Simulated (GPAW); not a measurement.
# STM contrast on CrSi2P4 monolayer

Aim: Tersoff-Hamann images of CrSi2P4 monolayer at several biases.

Calculated with GPAW 26.7.0; GPAW, PAW setups; layer in a repeated cell with vacuum, relaxation of atoms and in-plane cell, in the first sound run; inputs show where later runs differ.

## (1) Starting point

The cell holds 7 atoms: 4 P, 2 Si and 1 Cr. Cell: a = 3.480 Å, b = 3.480 Å, c = 21.752 Å, α = 90.0°, β = 90.0°, γ = 120.0°. Vacuum lies along c.

## (2) Relaxing the atoms

The atoms are relaxed first, since the surface dipole, and with it the work function, follows the positions of the outer layers.

run.py reads:

```python
import json
import numpy as np
from ase import Atoms
from ase.filters import FrechetCellFilter
from ase.optimize import BFGS
from gpaw import GPAW, PW

slab = Atoms(
    ['P', 'Si', 'P', 'Cr', 'P', 'Si', 'P'],
    positions=[
        [0.00000, 0.00000, 7.00000],
        [-0.00000, 2.00918, 7.64444],
        [-0.00000, 2.00918, 9.75444],
        [0.00000, 0.00000, 10.87596],
        [-0.00000, 2.00918, 11.99747],
        [-0.00000, 2.00918, 14.10747],
        [0.00000, 0.00000, 14.75191]],
    cell=[[3.48, 0.0, 0.0], [-1.74, 3.01377, 0.0], [0.0, 0.0, 21.7519]],
    pbc=[True, True, True])

slab.calc = GPAW(mode=PW(600), xc='PBE', kpts={'size': (9, 9, 1), 'gamma': True},
                 occupations={'name': 'fermi-dirac', 'width': 0.05}, nbands='200%',
                 convergence={'density': 1e-05}, maxiter=200,
                 symmetry={'tolerance': 1e-3}, txt='slab.txt')
result = {}
# The in-plane cell is free; stress needs a cell that repeats along all three vectors
path = []
opt = BFGS(FrechetCellFilter(slab, mask=[1, 1, 0, 0, 0, 1]), maxstep=0.2)
opt.attach(lambda: path.append((slab.get_potential_energy(), slab.positions.tolist(), slab.get_forces().tolist())))
result['relaxed'] = bool(opt.run(fmax=0.02, steps=45))
result['path'] = path
result['cell'] = slab.cell.tolist()
print('in-plane lattice', slab.cell.cellpar().round(4)[[0, 1, 5]])
energy = slab.get_potential_energy()
fermi = slab.calc.get_fermi_level()
v = slab.calc.get_electrostatic_potential().mean((0, 1)) - fermi
n = slab.calc.get_pseudo_density().mean((0, 1))
L = slab.cell[2, 2]
z = np.arange(len(v)) * L / len(v)
low, high = slab.positions[:, 2].min(), slab.positions[:, 2].max()
below, above = np.interp([low - 4.8, high + 4.8], z, v)
slopes = [np.interp(x, z, np.gradient(v, z)) for x in (low - 4.8, high + 4.8)]
eps = np.array([[slab.calc.get_eigenvalues(k, s) for k in range(len(slab.calc.get_ibz_k_points()))]
                for s in range(slab.calc.get_number_of_spins())]) - fermi
top, bottom = eps[eps < 0].max(), eps[eps > 0].min()
dipole = slab.get_dipole_moment()[2]
print(f'energy {energy:.4f} eV, Fermi level {fermi:.4f} eV, dipole {dipole:.5f} e A')
print(f'potential 4.8 A off the faces, from the Fermi level: lower {below:.4f} eV, upper {above:.4f} eV')
print(f'slope of the potential there: lower {slopes[0]:.5f}, upper {slopes[1]:.5f} eV/A')
print(f'nearest levels on the mesh: {top:.4f} and {bottom:.4f} eV')
print('magnetic moment', round(slab.get_magnetic_moment(), 3))
result.update(energy=energy, fermi=fermi, dipole=dipole, below=below, above=above, slopes=slopes, edges=[top, bottom],
              z=z.tolist(), v=v.tolist(), n=n.tolist(), positions=slab.positions.tolist(),
              forces=slab.get_forces(apply_constraint=False).tolist(), moments=slab.get_magnetic_moments().tolist())
json.dump(result, open('result.json', 'w'))
```

On the command line:

```
$ OMP_NUM_THREADS=1 OPENBLAS_NUM_THREADS=1 python run.py
```

The log of the run:

```text
Step          Energy          fmax
BFGS:    0      -40.378180        3.646337
BFGS:    1      -40.789179        3.267258
BFGS:    2      -41.797709        1.706934
BFGS:    3      -42.138775        2.293980
BFGS:    4      -42.339666        1.896361
BFGS:    5      -42.699244        0.864051
BFGS:    6      -42.812916        0.756133
BFGS:    7      -42.861277        0.709160
BFGS:    8      -42.905852        0.628630
BFGS:    9      -42.955220        0.500913
BFGS:   10      -42.996520        0.774772
BFGS:   11      -43.031679        0.713868
BFGS:   12      -43.054601        0.332962
BFGS:   13      -43.060912        0.119326
BFGS:   14      -43.061900        0.017997
in-plane lattice [  3.4139   3.4139 120.    ]
energy -43.0612 eV, Fermi level 1.3977 eV, dipole 0.00031 e A
potential 4.8 A off the faces, from the Fermi level: lower 5.2017 eV, upper 5.2012 eV
slope of the potential there: lower 0.00008, upper 0.00025 eV/A
nearest levels on the mesh: -0.1913 and 0.1567 eV
magnetic moment 0.0
```

Run time: 19 min. Hardware: 1 thread of AMD EPYC 7R43, shared host; peak memory 0.56 GiB.

This run has no spin polarisation, although Cr can carry a moment.

This step gave:

| Property | Result |
| --- | --- |
| dipole along the normal | 3.13e-4 e·Å |
| levels nearest the Fermi level on the mesh | -0.1913, 0.1567 eV from the Fermi level |

The electrostatic potential energy of an electron (without an applied field's), less the Fermi level, planar mean oscillates, so the rows of the table below give means over windows of 1.65 Å about each position, cut where the curve ends. Its maxima inside the range that stand out by 2 % of the span (Å: eV): 6.8: -10.9, 8.4: 1.48, 10.2: -6.14, 11.6: -6.15, 13.3: 1.48, 15.0: -10.9. Its minima: 6.3: -15.1, 7.2: -13.2, 9.6: -13.5, 10.9: -12.6, 12.2: -13.5, 14.5: -13.2, 15.5: -15.1.

Electrostatic potential energy of an electron (without an applied field's), less the Fermi level, planar mean against z; means over each step:

z (Å), electrostatic potential energy of an electron (without an applied field's), less the Fermi level, planar mean (eV) and a bar from the least value:
```
     0.82        5.2 ##############################
     2.47        5.2 ##############################
     4.12        5.0 ##############################
     5.77       -5.8 #######
     7.42       -8.4 #
     9.07       -5.3 ########
    10.72       -8.9 
    12.37       -6.9 ####
    14.02       -6.1 ######
    15.67       -8.5 #
    17.32        4.6 #############################
    18.97        5.2 ##############################
    20.62        5.2 ##############################
```

Table of pseudo valence density, planar mean by z:

```tsv
z (Å)	pseudo valence density, planar mean (e/Å³)
2	1.0e-5
3	1.8e-4
4	0.00331
5	0.0606
6	0.293
7	0.369
8	0.168
9	0.244
10	0.397
11	0.492
12	0.344
13	0.196
14	0.190
15	0.433
16	0.267
17	0.0306
18	0.00165
19	8.8e-5
20	4.9e-6
```

The relaxation lowered the energy of the cell by 2.70 eV (energies extrapolated to zero smearing; the optimiser's log prints free energies). The largest force left on a free atom is 0.018 eV/Å.

## (3) The slab's potential

The work function is the vacuum plateau of the electrostatic potential less the Fermi level; a dipole layer lets the two faces have plateaus of their own.

This step: GPAW, PAW setups; slab in vacuum (GPAW 26.7.0).

The cell differs from the one that the last finished run ended in (c 21.752 → 23.302 Å).

run.py reads:

```python
import json
import numpy as np
from ase import Atoms
from ase.dft.stm import STM
from gpaw import GPAW, PW

slab = Atoms(
    ['P', 'Si', 'P', 'Cr', 'P', 'Si', 'P'],
    positions=[
        [0.00000, 0.00000, 7.00000],
        [0.00000, 1.97099, 8.06028],
        [-0.00000, 1.97099, 10.33256],
        [-0.00000, -0.00000, 11.65094],
        [-0.00000, 1.97099, 12.96932],
        [-0.00000, 1.97099, 15.24160],
        [-0.00000, -0.00000, 16.30188]],
    cell=[[3.41385, -0.0, 0.0], [-1.70693, 2.95649, 0.0], [0.0, 0.0, 23.3019]],
    pbc=[True, True, False])

slab.calc = GPAW(mode=PW(400), xc='PBE', kpts={'size': (9, 9, 1), 'gamma': True},
                 occupations={'name': 'fermi-dirac', 'width': 0.05}, nbands='200%',
                 convergence={'density': 1e-05}, maxiter=200,
                 poissonsolver={'dipolelayer': 'xy'},
                 symmetry={'tolerance': 1e-3}, txt='slab.txt')
result = {}
energy = slab.get_potential_energy()
fermi = slab.calc.get_fermi_level()
v = slab.calc.get_electrostatic_potential().mean((0, 1)) - fermi
n = slab.calc.get_pseudo_density().mean((0, 1))
L = slab.cell[2, 2]
z = np.arange(len(v)) * L / len(v)
low, high = slab.positions[:, 2].min(), slab.positions[:, 2].max()
below, above = np.interp([low - 4.8, high + 4.8], z, v)
slopes = [np.interp(x, z, np.gradient(v, z)) for x in (low - 4.8, high + 4.8)]
eps = np.array([[slab.calc.get_eigenvalues(k, s) for k in range(len(slab.calc.get_ibz_k_points()))]
                for s in range(slab.calc.get_number_of_spins())]) - fermi
top, bottom = eps[eps < 0].max(), eps[eps > 0].min()
dipole = slab.get_dipole_moment()[2]
print(f'energy {energy:.4f} eV, Fermi level {fermi:.4f} eV, dipole {dipole:.5f} e A')
print(f'potential 4.8 A off the faces, from the Fermi level: lower {below:.4f} eV, upper {above:.4f} eV')
print(f'slope of the potential there: lower {slopes[0]:.5f}, upper {slopes[1]:.5f} eV/A')
print(f'nearest levels on the mesh: {top:.4f} and {bottom:.4f} eV')
print('magnetic moment', round(slab.get_magnetic_moment(), 3))
result.update(energy=energy, fermi=fermi, dipole=dipole, below=below, above=above, slopes=slopes, edges=[top, bottom],
              z=z.tolist(), v=v.tolist(), n=n.tolist(), positions=slab.positions.tolist(),
              forces=slab.get_forces(apply_constraint=False).tolist(), moments=slab.get_magnetic_moments().tolist())

# Images need the states of the whole zone, up to time reversal
slab.calc = slab.calc.fixed_density(symmetry={'point_group': False}, txt='states.txt', nbands='320%',
                                    convergence={'bands': 'CBM+2.3'})
stm = STM(slab)
result['stm'] = []
for bias in [-1.5, 2.0]:
    height = high + 4.0
    current = stm.get_averaged_current(bias, height)
    x, y, h = stm.scan(bias, current)
    i, f = divmod(height / L * stm.ldos.shape[2], 1)
    I = abs((1 - f) * stm.ldos[:, :, int(i)] + f * stm.ldos[:, :, int(i) + 1])
    print(f'bias {bias} V: mean current at 4.0 A {current:.4e}, corrugation {np.ptp(h):.4f} A')
    result['stm'].append(dict(bias=bias, current=current, h=(h - high).tolist(), I=I.tolist()))
json.dump(result, open('result.json', 'w'))
```

The log of the run:

```text
energy -43.0234 eV, Fermi level 0.9592 eV, dipole -0.00029 e A
potential 4.8 A off the faces, from the Fermi level: lower 5.1982 eV, upper 5.2045 eV
slope of the potential there: lower -0.00008, upper 0.00008 eV/A
nearest levels on the mesh: -0.1917 and 0.1569 eV
magnetic moment 0.0
bias -1.5 V: mean current at 4.0 A 4.3495e-06, corrugation 0.1620 A
bias 2.0 V: mean current at 4.0 A 1.0843e-05, corrugation 0.0910 A
```

It took 4.8 min on 1 thread; peak memory 0.46 GiB.

Numbers from this step:

| Property | Result |
| --- | --- |
| dipole along the normal | -2.86e-4 e·Å |
| levels nearest the Fermi level on the mesh | -0.1917, 0.1569 eV from the Fermi level |
| upper work function | 5.205 eV |
| lower work function | 5.198 eV |
| corrugation -1.5 | 0.1620 Å |
| corrugation 2 | 0.09096 Å |

The electrostatic potential energy of an electron (without an applied field's), less the Fermi level, planar mean by z:

z (Å), electrostatic potential energy of an electron (without an applied field's), less the Fermi level, planar mean (eV) and a bar from the least value:
```
      0.0        5.2 ##############################
      0.5        5.2 ##############################
      1.0        5.2 ##############################
      1.5        5.2 ##############################
      2.0        5.2 ##############################
      2.5        5.2 ##############################
      3.0        5.2 ##############################
      3.5        5.2 ##############################
      4.0        5.2 ##############################
      4.5        5.2 ##############################
      5.0        5.1 ##############################
      5.5        4.6 #############################
      6.0        2.7 ##########################
      6.5       -4.4 ################
      7.0      -15.0 
      7.5      -11.1 ######
      8.0      -13.2 ###
      8.5       -6.3 #############
      9.0        0.6 #######################
      9.5        0.5 #######################
     10.0       -8.0 ##########
     10.5      -12.2 ####
     11.0       -6.1 #############
     11.5      -11.6 #####
     12.0       -8.9 #########
     12.5       -7.3 ###########
     13.0      -13.2 ###
     13.5       -3.6 #################
     14.0        1.4 ########################
     14.5       -1.3 ####################
     15.0      -10.3 #######
     15.5      -12.1 ####
     16.0      -12.9 ###
     16.5      -12.0 ####
     17.0       -0.6 #####################
     17.5        3.8 ############################
     18.0        4.9 ##############################
     18.5        5.1 ##############################
     19.0        5.2 ##############################
     19.5        5.2 ##############################
     20.0        5.2 ##############################
     20.5        5.2 ##############################
     21.0        5.2 ##############################
     21.5        5.2 ##############################
     22.0        5.2 ##############################
     22.5        5.2 ##############################
     23.0        5.2 ##############################
```

The pseudo valence density, planar mean by z:

```tsv
z (Å)	pseudo valence density, planar mean (e/Å³)
3	1.8e-5
4	3.6e-4
5	0.00662
6	0.108
7	0.322
8	0.276
9	0.156
10	0.272
11	0.407
12	0.435
13	0.290
14	0.165
15	0.211
16	0.414
17	0.199
18	0.0163
19	8.3e-4
20	4.7e-5
```

Tip height over the top atom over a1 and a2. Sample bias -1.5 V, constant current at the mean current 4.0 Å over the top atom.

Ten even steps from '_' (3.94 Å) to '@' (4.10 Å):
```
@@@@%%##++--::....::--++##%%@@@@
@@%%##++--::......::--++##%%@@@@
####++==::..____..::==++####%%%%
**++--::..______..::--++**######
==--::..________..::--==++++++++
::::..__________..::::----------
::....________....::::::::::::::
................................
::::::::::::::::....________....
::----==----::::..__________..::
==++++++++==--::..________..::--
**######**++--::..______..::--++
##%%%%####++--::..____..::--++##
@@@@@@%%##++--::......::--++##%%
@@@@@@%%##++--::....::--++##%%@@
@@@@@@##**==::::..::::==**##@@@@
```
Columns: a1 from 0 to 0.938; rows upwards: a2 from 0 to 0.938.

Local density of states summed over the bias window over a1 and a2. Sample bias -1.5 V, constant height 4.0 Å over the top atom.

Ten even steps from '_' (3.62 × 1e-6 arbitrary) to '@' (5.67 × 1e-6 arbitrary):
```
@@%%##**==--::....::--==**##%%@@
%%##**==--::......::--==**##%%%%
##**==--::..____..::--==**######
++==--::..______..::--==++******
==--::..________..::--==========
::::..__________..::::----------
::....________....::::::::::::::
................................
::::::::::::::::....________....
::----------::::..__________..::
============--::..________..::--
++******++==--::..______..::--==
########**==--::..____..::--==**
%%%%%%##**==--::......::--==**##
@@@@%%##**==--::....::--==**##%%
@@@@%%##++==::::..::::==++##%%@@
```
Columns: a1 from 0 to 0.938; rows upwards: a2 from 0 to 0.938.

Tip height over the top atom over a1 and a2. Sample bias 2 V, constant current at the mean current 4.0 Å over the top atom.

Ten even steps from '0' (3.961 Å) to '9' (4.052 Å):
```
9987531111357899
9875310001357899
8753100001357899
6531000001356777
4310000001345665
2100000001244544
1100000011233332
1100000112222222
1111111122222222
2333332222222222
4555544322222234
6777654322222345
8888765322223567
9999764322234679
9999754222245799
9998642111246899
```
Columns: a1 from 0 to 0.938; rows upwards: a2 from 0 to 0.938.

Local density of states summed over the bias window over a1 and a2. Sample bias 2 V, constant height 4.0 Å over the top atom.

Values in units of 1e-5 arbitrary, 16 rows by 16 columns:
```
1.2 1.2 1.2 1.1 1.1 1.1 1.0 1.0 1.0 1.0 1.1 1.1 1.1 1.2 1.2 1.2
1.2 1.2 1.1 1.1 1.1 1.0 1.0 1.0 1.0 1.0 1.1 1.1 1.1 1.2 1.2 1.2
1.2 1.1 1.1 1.1 1.0 1.0 1.0 1.0 1.0 1.0 1.1 1.1 1.1 1.2 1.2 1.2
1.1 1.1 1.1 1.0 1.0 1.0 1.0 1.0 1.0 1.0 1.1 1.1 1.1 1.1 1.2 1.1
1.1 1.1 1.0 1.0 1.0 1.0 1.0 1.0 1.0 1.0 1.1 1.1 1.1 1.1 1.1 1.1
1.1 1.0 1.0 1.0 1.0 1.0 1.0 1.0 1.0 1.0 1.1 1.1 1.1 1.1 1.1 1.1
1.0 1.0 1.0 1.0 1.0 1.0 1.0 1.0 1.0 1.0 1.1 1.1 1.1 1.1 1.1 1.1
1.0 1.0 1.0 1.0 1.0 1.0 1.0 1.0 1.0 1.1 1.1 1.1 1.1 1.1 1.1 1.1
1.0 1.0 1.0 1.0 1.0 1.0 1.0 1.0 1.1 1.1 1.1 1.1 1.1 1.1 1.1 1.1
1.1 1.1 1.1 1.1 1.1 1.1 1.1 1.1 1.1 1.1 1.1 1.1 1.1 1.1 1.1 1.1
1.1 1.1 1.1 1.1 1.1 1.1 1.1 1.1 1.1 1.1 1.1 1.1 1.1 1.1 1.1 1.1
1.1 1.1 1.1 1.1 1.1 1.1 1.1 1.1 1.1 1.1 1.1 1.1 1.1 1.1 1.1 1.1
1.2 1.2 1.2 1.2 1.1 1.1 1.1 1.1 1.1 1.1 1.1 1.1 1.1 1.1 1.1 1.1
1.2 1.2 1.2 1.2 1.2 1.1 1.1 1.1 1.1 1.1 1.1 1.1 1.1 1.1 1.2 1.2
1.2 1.2 1.2 1.2 1.1 1.1 1.1 1.1 1.1 1.1 1.1 1.1 1.1 1.1 1.2 1.2
1.2 1.2 1.2 1.2 1.1 1.1 1.1 1.0 1.0 1.0 1.1 1.1 1.1 1.2 1.2 1.2
```
Columns: a1 from 0 to 0.938; rows upwards: a2 from 0 to 0.938.

The potential is flat to 7.6e-5 eV/Å where it is read, so the vacuum is wide enough.

## (4) A changed run

One more run, with changed settings.

Edit run.py of step 3 so:

```diff
@@ -3,4 +3,3 @@
 from ase import Atoms
-from ase.dft.stm import STM
-from gpaw import GPAW, PW
+from gpaw import GPAW
 
@@ -19,5 +18,5 @@
 
-slab.calc = GPAW(mode=PW(400), xc='PBE', kpts={'size': (9, 9, 1), 'gamma': True},
+slab.calc = GPAW(mode='fd', h=0.4, xc='PBE', kpts={'size': (9, 9, 1), 'gamma': True},
                  occupations={'name': 'fermi-dirac', 'width': 0.05}, nbands='200%',
-                 convergence={'density': 1e-05}, maxiter=200,
+                 convergence={'density': 1e-05}, maxiter=50,
                  poissonsolver={'dipolelayer': 'xy'},
@@ -46,16 +45,2 @@
               forces=slab.get_forces(apply_constraint=False).tolist(), moments=slab.get_magnetic_moments().tolist())
-
-# Images need the states of the whole zone, up to time reversal
-slab.calc = slab.calc.fixed_density(symmetry={'point_group': False}, txt='states.txt', nbands='320%',
-                                    convergence={'bands': 'CBM+2.3'})
-stm = STM(slab)
-result['stm'] = []
-for bias in [-1.5, 2.0]:
-    height = high + 4.0
-    current = stm.get_averaged_current(bias, height)
-    x, y, h = stm.scan(bias, current)
-    i, f = divmod(height / L * stm.ldos.shape[2], 1)
-    I = abs((1 - f) * stm.ldos[:, :, int(i)] + f * stm.ldos[:, :, int(i) + 1])
-    print(f'bias {bias} V: mean current at 4.0 A {current:.4e}, corrugation {np.ptp(h):.4f} A')
-    result['stm'].append(dict(bias=bias, current=current, h=(h - high).tolist(), I=I.tolist()))
 json.dump(result, open('result.json', 'w'))
```

The log of the run:

```text
energy -153.1237 eV, Fermi level -4.9711 eV, dipole -0.00045 e A
potential 4.8 A off the faces, from the Fermi level: lower 4.9669 eV, upper 4.9752 eV
slope of the potential there: lower -0.00014, upper 0.00014 eV/A
nearest levels on the mesh: -0.0466 and 0.0766 eV
magnetic moment 0.0
```

Elapsed: 98 s, on 1 thread; peak memory 0.16 GiB.

The run finished. A setting was moved off its sound value on purpose, so it serves as a test and not as the result.

The fault put into the input: a grid far too coarse (mode = "fd" and h = 0.4).

Side by side:

```tsv
quantity	this run	sound run	difference
upper work function (eV)	4.9752	5.2045	-0.229
lower work function (eV)	4.9669	5.1982	-0.231
```

One result that differs is the lower work function, 4.97 eV against 5.20 eV.

## (5) Outcome

* work function, upper and lower face: 5.205 and 5.198 eV
* dipole along the normal: -2.9e-4 e Å
* corrugation at -1.5 V: 0.162 Å
* corrugation at 2 V: 0.0910 Å

What this shows: The corrugation at constant current is largest at -1.5 V, where the tip height varies by 0.16 Å over the cell. Negative sample bias images filled states, positive bias empty ones. The images are of Tersoff-Hamann type: an s-wave tip, no tip-sample forces, heights closer than in a microscope. The small printed dipole stands for a step of 5.1 meV from the lower to the upper face, and the probes find 6.3 meV; values this small are near the numerical noise of both. The runs had no spin polarisation, so a magnetic state, which thin layers of d-metal atoms can have, wasn't tested. The layer's cell and atoms come from the relaxation; spin-orbit coupling and temperature are left out.

[Logs are printed without paths, hosts, clocks, repeated set-up lines and the standing remarks that a program may print on its own settings, such as how far it seeks lower states.]

[Hosts, paths, dates, database ids (printed as entryN), source tags and the programs' standing remarks are cut or masked in the printed files.]
